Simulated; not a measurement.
# AgCl/CaS: band offsets and transmission through a thin layer, part 4 of 5

Is the second crystal in AgCl/CaS a barrier for electrons, for holes, or both? The lead is AgCl rock salt(001) and the layer set into it CaS rock salt(001), on a common net of side 3.967 Å (+0.0 % and -1.8 % against typed lattice constants near PBE's). Layer spacings come from each crystal relaxed along the normal on that net, and the joins take the mean spacing. The first steps treat the bulk crystals alone. LDA has lattice constants of its own, so the true strain differs.

LDA DFT, plane waves, PAW files (the session's first sound run).

So far. Step 9 (T(E) of the stack, stack AgCl 7 / CaS 4, barrier …): At the listed wavevectors the lead's channels close after -0.41 eV and open again at +0.09 eV (grid energies). At +0.29 eV, 0.2 eV over the upper of these grid energies, the mean transmission is 0.0033, and at -0.61 eV it is 2.1e-5. In the worse lead the potential repeats within 0.2 meV, which the program lets pass. Step 11 (Aligning the bands): The valence offset is -0.41 eV.

### 13. Relaxing the interfaces

This step: LDA DFT, plane waves, PAW files.

The stack is relaxed at a fixed cell, since the spacings at the joins were only estimated. The total length stays as laid. The atoms in the middle of the lead are held.

Contents of input.yaml:

```yaml
crystal:
  lattice:
    - [3.967, 0.0, 0.0]
    - [0.0, 3.967, 0.0]
    - [1.9835, 1.9835, 28.9792256483]
  atoms:
    - { symbol: Cl, position: [0.0, 0.0, 0.0] }
    - { symbol: Ag, position: [0.5, 0.5, 0.0] }
    - { symbol: Cl, position: [0.4559354034, 0.4559354034, 0.0881291933] }
    - { symbol: Ag, position: [-0.0440645966, -0.0440645966, 0.0881291933] }
    - { symbol: Cl, position: [-0.0881291933, -0.0881291933, 0.1762583866] }
    - { symbol: Ag, position: [0.4118708067, 0.4118708067, 0.1762583866] }
    - { symbol: Cl, position: [0.3678062101, 0.3678062101, 0.2643875799] }
    - { symbol: Ag, position: [-0.1321937899, -0.1321937899, 0.2643875799] }
    - { symbol: Cl, position: [-0.1762583866, -0.1762583866, 0.3525167732] }
    - { symbol: Ag, position: [0.3237416134, 0.3237416134, 0.3525167732] }
    - { symbol: Cl, position: [0.2796770168, 0.2796770168, 0.4406459665] }
    - { symbol: Ag, position: [-0.2203229832, -0.2203229832, 0.4406459665] }
    - { symbol: Cl, position: [-0.2643875799, -0.2643875799, 0.5287751598] }
    - { symbol: Ag, position: [0.2356124201, 0.2356124201, 0.5287751598] }
    - { symbol: S, position: [0.1896366439, 0.1896366439, 0.6207267123] }
    - { symbol: Ca, position: [-0.3103633561, -0.3103633561, 0.6207267123] }
    - { symbol: S, position: [-0.358250312, -0.358250312, 0.716500624] }
    - { symbol: Ca, position: [0.141749688, 0.141749688, 0.716500624] }
    - { symbol: S, position: [0.0938627321, 0.0938627321, 0.8122745357] }
    - { symbol: Ca, position: [-0.4061372679, -0.4061372679, 0.8122745357] }
    - { symbol: S, position: [-0.4540242237, -0.4540242237, 0.9080484475] }
    - { symbol: Ca, position: [0.0459757763, 0.0459757763, 0.9080484475] }
kpoints:
  mp_grid: { grid: [6, 6, 1] }
scf:
  occupations: { method: fixed }
  max_iter: 120
hamiltonian:
  xc: lda
relax:
  f_tol: 0.03
  max_steps: 40
  constraints: [{ sites: [2, 3, 4, 5, 6, 7, 8, 9, 10, 11] }]
output:
  forces: true
```

Run with:

```
> dft run input.yaml --threads 8 --pin off --max-ram 20480MiB --backend cpu --events-out ev --progress --plain --runs-dir out
```

Numbers of over 12 decimals in the logs are rounded to 6 here.

The log of the run:

```text
[...]
Crystal: 22 atoms, lattice volume = 456.049 Å³
Basis set: ecut = 420 eV, 8973 PW (Γ)
Bands: 148, of which v1, the nominal top of the filled ones, is band 123 counted from 1 (122 counted from 0)
Symmetry: 4 space group operations
k-points: 13 of 36
[...]
SCF iter   1: F=—  HF=-70107.361428 eV  |F-HF|=—  |Δ(HF+E_count)|=         —  Δρ=1.03e-2  dr2=4.43e-1  ethr=1.77e-3  ⟨swp⟩=5.2  Hψ=5913  notcnv=0  defer=268
[...]
SCF iter   6: F=-70107.223344 eV  HF=-70107.223346 eV  |F-HF|=1.44e-6  |Δ(HF+E_count)|=   8.61e-6  Δρ=2.34e-5  dr2=2.42e-6  ethr=7.34e-9  ⟨swp⟩=2.0  Hψ=6070  notcnv=0
SCF 1 converged in 6 iterations: F = -70107.223344 eV  dr2 = 2.42e-6
[...]
relax step   1: F+E_penalty+E_count = -70107.22334420 eV  Δ(F+E_penalty+E_count) = +0.000e0 eV  max|allowed force component| = 7.073e-1 eV/Å  Δτ_max = 0.0000 Å  (6 SCF iters, dr2 threshold 2.25e-5 eV, accepted)
[...]
SCF iter   5: F=-70107.347096 eV  HF=-70107.347097 eV  |F-HF|=8.79e-7  |Δ(HF+E_count)|=   3.00e-5  Δρ=3.51e-5  dr2=6.32e-6  ethr=1.27e-8  ⟨swp⟩=2.0  Hψ=6157  notcnv=0
SCF 2 converged in 5 iterations: F = -70107.347096 eV  dr2 = 6.32e-6
relax step   2: F+E_penalty+E_count = -70107.34709645 eV  Δ(F+E_penalty+E_count) = -1.238e-1 eV  max|allowed force component| = 3.424e-1 eV/Å  Δτ_max = 0.0736 Å  (5 SCF iters, dr2 threshold 3.13e-5 eV, accepted)
SCF iter   1: F=—  HF=-70107.423886 eV  |F-HF|=—  |Δ(HF+E_count)|=         —  Δρ=4.65e-3  dr2=1.77e-1  ethr=1.10e-3  ⟨swp⟩=5.0  Hψ=4289  notcnv=0  defer=277
[...]
SCF iter   6: F=-70107.369646 eV  HF=-70107.369646 eV  |F-HF|=8.57e-7  |Δ(HF+E_count)|=   1.30e-6  Δρ=2.07e-5  dr2=2.36e-6  ethr=2.98e-9  ⟨swp⟩=4.0  Hψ=6054  notcnv=0
SCF 3 converged in 6 iterations: F = -70107.369646 eV  dr2 = 2.36e-6
relax step   3: F+E_penalty+E_count = -70107.36964557 eV  Δ(F+E_penalty+E_count) = -2.255e-2 eV  max|allowed force component| = 1.626e-1 eV/Å  Δτ_max = 0.1398 Å  (6 SCF iters, dr2 threshold 7.33e-6 eV, accepted)
[...]
relax step   4: F+E_penalty+E_count = -70107.38591711 eV  Δ(F+E_penalty+E_count) = -1.627e-2 eV  max|allowed force component| = 3.835e-2 eV/Å  Δτ_max = 0.0329 Å  (5 SCF iters, dr2 threshold 5.96e-6 eV, accepted)
SCF iter   1: F=—  HF=-70107.386318 eV  |F-HF|=—  |Δ(HF+E_count)|=         —  Δρ=2.61e-4  dr2=4.84e-4  ethr=2.00e-6  ⟨swp⟩=4.3  Hψ=5120  notcnv=0  defer=299
[...]
SCF iter   5: F=-70107.386372 eV  HF=-70107.386372 eV  |F-HF|=7.42e-9  |Δ(HF+E_count)|=   3.21e-7  Δρ=3.78e-6  dr2=6.20e-8  ethr=4.07e-11  ⟨swp⟩=2.8  Hψ=6929  notcnv=0
SCF 5 converged in 5 iterations: F = -70107.386372 eV  dr2 = 6.20e-8
relax step   5: F+E_penalty+E_count = -70107.38637188 eV  Δ(F+E_penalty+E_count) = -4.548e-4 eV  max|allowed force component| = 1.905e-3 eV/Å  Δτ_max = 0.0066 Å  (5 SCF iters, accepted)
SCF converged after 5 iterations
Free energy (F): -70107.386372 eV
[...]
Internal energy: -70107.386372 eV  (E = F + TS)
E sigma→0 (E₀):  -70107.386372 eV
Fermi energy:    8.290463 eV
[...]
--- Forces (eV/Å), atoms counted from 1 ---
  atom   1  Cl     0.00000000     0.00000000     0.00055125
  atom   2  Ag     0.00000014     0.00000014    -0.00151974
  atom   3  Cl     0.00000341     0.00000341    -0.30279747
  atom   4  Ag    -0.00000793    -0.00000793     0.24179342
  atom   5  Cl    -0.00000037    -0.00000037     0.00039132
  atom   6  Ag     0.00000416     0.00000416    -0.02112057
  atom   7  Cl    -0.00000000    -0.00000000     0.00000000
  atom   8  Ag     0.00000000     0.00000000     0.00000000
  atom   9  Cl     0.00000037     0.00000037    -0.00039132
  atom  10  Ag    -0.00000416    -0.00000416     0.02112057
  atom  11  Cl    -0.00000341    -0.00000341     0.30279747
  atom  12  Ag     0.00000793     0.00000793    -0.24179342
  atom  13  Cl    -0.00000000    -0.00000000    -0.00055125
  atom  14  Ag    -0.00000014    -0.00000014     0.00151974
  atom  15  S     -0.00000008    -0.00000008    -0.00190483
  atom  16  Ca     0.00000019     0.00000019    -0.00110631
  atom  17  S      0.00000008     0.00000008    -0.00041663
  atom  18  Ca    -0.00000031    -0.00000031    -0.00084055
  atom  19  S     -0.00000008    -0.00000008     0.00041663
  atom  20  Ca     0.00000031     0.00000031     0.00084055
  atom  21  S      0.00000008     0.00000008     0.00190483
  atom  22  Ca    -0.00000019    -0.00000019     0.00110631
  max |Σ_I F_I| component: 9.32e-18 eV/Å
--- Relaxed structure (5 steps of the walk, 5 accepted, 0 SCFs on fresh bases) ---
  F+E_penalty+E_count = -70107.38637188 eV   max|allowed force component| = 1.905e-3 eV/Å
  atoms:
    - { symbol: Cl, position: [-0.00113892, -0.00113892, 0.00227877] }
    - { symbol: Ag, position: [0.503189, 0.503189, -0.00637788] }
    - { symbol: Cl, position: [0.455935, 0.455935, 0.088129] }
    - { symbol: Ag, position: [-0.044065, -0.044065, 0.088129] }
    - { symbol: Cl, position: [-0.088129, -0.088129, 0.176258] }
    - { symbol: Ag, position: [0.411871, 0.411871, 0.176258] }
    - { symbol: Cl, position: [0.367806, 0.367806, 0.264388] }
    - { symbol: Ag, position: [-0.132194, -0.132194, 0.264388] }
    - { symbol: Cl, position: [-0.176258, -0.176258, 0.352517] }
    - { symbol: Ag, position: [0.323742, 0.323742, 0.352517] }
    - { symbol: Cl, position: [0.279677, 0.279677, 0.440646] }
    - { symbol: Ag, position: [-0.220323, -0.220323, 0.440646] }
    - { symbol: Cl, position: [-0.263249, -0.263249, 0.526496] }
    - { symbol: Ag, position: [0.232423, 0.232423, 0.535153] }
    - { symbol: S, position: [0.189678, 0.189678, 0.620645] }
    - { symbol: Ca, position: [-0.309719, -0.309719, 0.619439] }
    - { symbol: S, position: [-0.358056, -0.358056, 0.716113] }
    - { symbol: Ca, position: [0.141759, 0.141759, 0.716483] }
    - { symbol: S, position: [0.093669, 0.093669, 0.812662] }
    - { symbol: Ca, position: [-0.406146, -0.406146, 0.812292] }
    - { symbol: S, position: [-0.454066, -0.454066, 0.908130] }
    - { symbol: Ca, position: [0.045331, 0.045331, 0.909336] }
```

It took 30 s on 8 threads of Arm Neoverse V1, shared host; peak memory 2.8 GiB; 3.7 min of CPU time.

Step by step:

```csv
step,energy less that of the first step (eV),largest force component (eV/Å)
1,0.0000,0.7073
2,-0.1238,0.3424
3,-0.1463,0.1626
4,-0.1626,0.0384
5,-0.1630,0.0019
```

The atoms that moved most (Å):

```csv
atom,dx,dy,dz,length
Ag2,0.000,0.000,-0.185,0.185
Ag14,0.000,0.000,0.185,0.185
Cl13,0.000,0.000,-0.066,0.066
Cl1,0.000,0.000,0.066,0.066
Ca16,0.000,0.000,-0.037,0.037
Ca22,0.000,0.000,0.037,0.037
S19,0.000,0.000,0.011,0.011
S17,0.000,0.000,-0.011,0.011
```

This step gave:

| Quantity | Value |
| --- | --- |
| free energy | -70107.3864 eV |
| Fermi energy | 8.290 eV |

The largest force component on a free atom ends at 0.0019 eV/Å.

### 14. T(E) with relaxed joins, stack AgCl 7 / CaS 4, barrier thickness 10.99 Å

This step: LDA DFT, plane waves, PAW files; ballistic transmission by layer matching, the first crystal as both leads.

T(E) again on the relaxed positions.

Contents of input.yaml:

```yaml
crystal:
  lattice:
    - [3.967, 0.0, 0.0]
    - [0.0, 3.967, 0.0]
    - [1.9835, 1.9835, 28.9792256483]
  atoms:
    - { symbol: Cl, position: [-0.0011389202, -0.0011389202, 0.0022787715] }
    - { symbol: Ag, position: [0.503189484, 0.503189484, -0.0063778807] }
    - { symbol: Cl, position: [0.4559354034, 0.4559354034, 0.0881291933] }
    - { symbol: Ag, position: [-0.0440645966, -0.0440645966, 0.0881291933] }
    - { symbol: Cl, position: [-0.0881291933, -0.0881291933, 0.1762583866] }
    - { symbol: Ag, position: [0.4118708067, 0.4118708067, 0.1762583866] }
    - { symbol: Cl, position: [0.3678062101, 0.3678062101, 0.2643875799] }
    - { symbol: Ag, position: [-0.1321937899, -0.1321937899, 0.2643875799] }
    - { symbol: Cl, position: [-0.1762583866, -0.1762583866, 0.3525167732] }
    - { symbol: Ag, position: [0.3237416134, 0.3237416134, 0.3525167732] }
    - { symbol: Cl, position: [0.2796770168, 0.2796770168, 0.4406459665] }
    - { symbol: Ag, position: [-0.2203229832, -0.2203229832, 0.4406459665] }
    - { symbol: Cl, position: [-0.2632486596, -0.2632486596, 0.5264963883] }
    - { symbol: Ag, position: [0.2324229361, 0.2324229361, 0.5351530405] }
    - { symbol: S, position: [0.1896781405, 0.1896781405, 0.6206449707] }
    - { symbol: Ca, position: [-0.3097190361, -0.3097190361, 0.6194393935] }
    - { symbol: S, position: [-0.3580563685, -0.3580563685, 0.7161129] }
    - { symbol: Ca, position: [0.1417586961, 0.1417586961, 0.7164828228] }
    - { symbol: S, position: [0.0936687886, 0.0936687886, 0.8126622598] }
    - { symbol: Ca, position: [-0.406146276, -0.406146276, 0.812292337] }
    - { symbol: S, position: [-0.4540657204, -0.4540657204, 0.9081301891] }
    - { symbol: Ca, position: [0.0453314562, 0.0453314562, 0.9093357663] }
kpoints:
  mp_grid: { grid: [6, 6, 1] }
scf:
  occupations: { method: fermi_dirac, width: 0.02585 }
  max_iter: 120
hamiltonian:
  xc: lda
output:
  eigenvalues: true
  dos: null
  transmission:
    leads: [[6, 8]]
    kpoints: [[0.0, 0.0], [0.0, 0.5]]
    e_range: [-1.71, 2.19]
    de: 0.05
  write_potential: true
  write_density: true
  volumetric_format: npy
checkpoint:
  write: relaxed.run
  compress: false
  write_wavefunctions: false
```

The log of the run:

```text
Warning: the atoms were moved onto the symmetric positions of the space group found under crystal.symmetry.tolerance 1.0e-5 (fractional; no operation is sought that the atoms, as they stand in a round, miss by more than twice it, and no atom is moved by as much as it), and the run uses the moved positions. Before a round's move an operation carried an atom to 7.41e-6 Å from where it should land, the largest such dist [...]
[...]
Crystal: 22 atoms, lattice volume = 456.049 Å³
Basis set: ecut = 420 eV, 8973 PW (Γ)
Bands: 148, of which v1, the nominal top of the filled ones, is band 123 counted from 1 (122 counted from 0)
Symmetry: 4 space group operations
k-points: 13 of 36
[...]
SCF iter   1: F=—  HF=-70107.520154 eV  |F-HF|=—  |Δ(HF+E_count)|=         —  Δρ=1.02e-2  dr2=4.31e-1  ethr=1.77e-3  ⟨swp⟩=7.8  Hψ=8206  notcnv=0  defer=90
[...]
SCF iter   9: F=-70107.386372 eV  HF=-70107.386372 eV  |F-HF|=3.97e-9  |Δ(HF+E_count)|=   2.63e-9  Δρ=1.34e-6  dr2=1.08e-8  ethr=4.07e-11  ⟨swp⟩=10.9  Hψ=6608  notcnv=0
SCF 1 converged in 9 iterations: F = -70107.386372 eV  dr2 = 1.08e-8
[...]
transmission: 17 of 88 steps passed
transmission: 30 of 88 steps passed
[...]
transmission: 88 of 88 steps passed
SCF converged after 9 iterations
Free energy (F): -70107.386372 eV
[...]
Internal energy: -70107.386372 eV  (E = F + TS)
E sigma→0 (E₀):  -70107.386372 eV
Fermi energy:    8.779131 eV
[...]
--- Band table (eV; the first three rows and the last of 13) ---
  k-point 0: bands = [... 119 lower, 7.2469, 7.2469, 7.4684, 7.4684, 9.2393, 9.6659, 10.0541, 10.0649, ... 21 higher]
  k-point 1: bands = [... 119 lower, 7.1811, 7.2740, 7.3716, 7.4182, 9.8973, 10.3784, 10.3945, 10.6998, ... 21 higher]
  k-point 2: bands = [... 119 lower, 7.5809, 7.6055, 8.0259, 8.0517, 11.2319, 11.2850, 11.5468, 11.8038, ... 21 higher]
  k-point 12: bands = [... 119 lower, 6.7044, 6.7485, 6.8620, 6.8753, 10.0981, 10.0981, 10.4322, 10.5915, ... 21 higher]
--- Transmission ---
  basis      : 137 plane waves across, 44 finite elements along
  points     : 2, as listed
[...]
channels       : 0.000000e0 a spin
[...]
slowest decay  : 0.0907 /Å at (0.0000, 0.0000)
  junction   : crystal 0 to crystal 0, 8.24 to 34.67 Å
    transmission   : 0.000000e0 a spin
[...]
```

Wall time 19 s (8 threads); peak memory 2.8 GiB.

Numbers from this step:

```yaml
fermi_energy: 8.779 eV
potential_step_in_the_lower_lead: 4.3 meV
```

One spin. The transmission, mean over the listed wavevectors by energy, zero at the Fermi level:

energy (eV), transmission, mean over the listed wavevectors and a bar:
```
   -1.610     0.0001 
   -1.410     0.0001 
   -1.210     0.0001 
   -1.010     0.0000 
   -0.810     0.0000 
   -0.610     0.0000 
   -0.410     0.0000 
   -0.210     0.0000 
   -0.010     0.0000 
    0.190     0.0011 
    0.390     0.0061 ###
    0.590     0.0125 #####
    0.790     0.0210 #########
    0.990     0.0325 ##############
    1.190     0.0479 ####################
    1.390     0.0709 ##############################
    1.590     0.0531 ######################
    1.790     0.0446 ###################
    1.990     0.0398 #################
```

At the listed wavevectors the lead's channels close after -0.31 eV and open again at +0.19 eV (grid energies). At +0.39 eV, 0.2 eV over the upper of these grid energies, the mean transmission is 0.0061, and at -0.51 eV it is 7.2e-6. In the worse lead the potential repeats within 4.3 meV, which the program lets pass.

### 15. Band offsets on the relaxed joins

This step: Band offsets by the line-up of averaged potentials, LDA DFT, plane waves, PAW files.

The spacings at the joins set the interface dipole, so the alignment is repeated on the relaxed stack.

Contents of align.yaml:

```yaml
offset:
  left: { bulk: { run: AgCl.run }, window: [5.802, 10.91], period: 2.5539 }
  right: { bulk: { run: CaS.run }, window: [20.958, 24.622], period: 2.7755 }
  interface: { run: relaxed.run, axis: 3 }
```

Run with:

```
> dft align-bands align.yaml -- --threads 8 --pin off
```

The log of the run:

```text
valence offset -0.952 eV, conduction offset +0.625 eV (right less left)
[...]
line-up -1.1053 eV
  of the cell's run: the potential's macroscopic average varies by 0.0749 eV from 20.958 to 24.622 Å, more than 0.03 eV: the crystal is too thin there to have an interior, or the window reaches out of it, or the period is not the layers'
```

Run time: 0.09 s. Hardware: 8 threads.

Numbers from this step:

| Quantity | Value |
| --- | --- |
| valence-band offset | -0.9520 eV |
| conduction-band offset | 0.6251 eV |
| line-up of the mean potentials | -1.105 eV |
| climb of the potential across the left window | 0.003689 eV |
| climb of the potential across the right window | 0.07487 eV |

The valence offset is -0.95 eV. The program warns that the averaged potential varies by up to 0.075 eV inside a window, over its limit of 0.03 eV, so these middles are not quite bulk-like. By hand: the valence edge lies +2.813 eV from the mean potential in the first crystal and +2.966 eV in the second, and the means differ by -1.105 eV across the join, so the offset is (+2.966) − (+2.813) + (-1.105) = -0.952 eV.

(Continued in part 5 of 5.)

[Logs are printed without paths, hosts, clocks, repeated set-up lines and the standing remarks that a program may print on its own settings, such as how far it seeks lower states.]

[Hosts, paths, dates, database ids (printed as entryN), source tags and the programs' standing remarks are cut or masked in the printed files.]
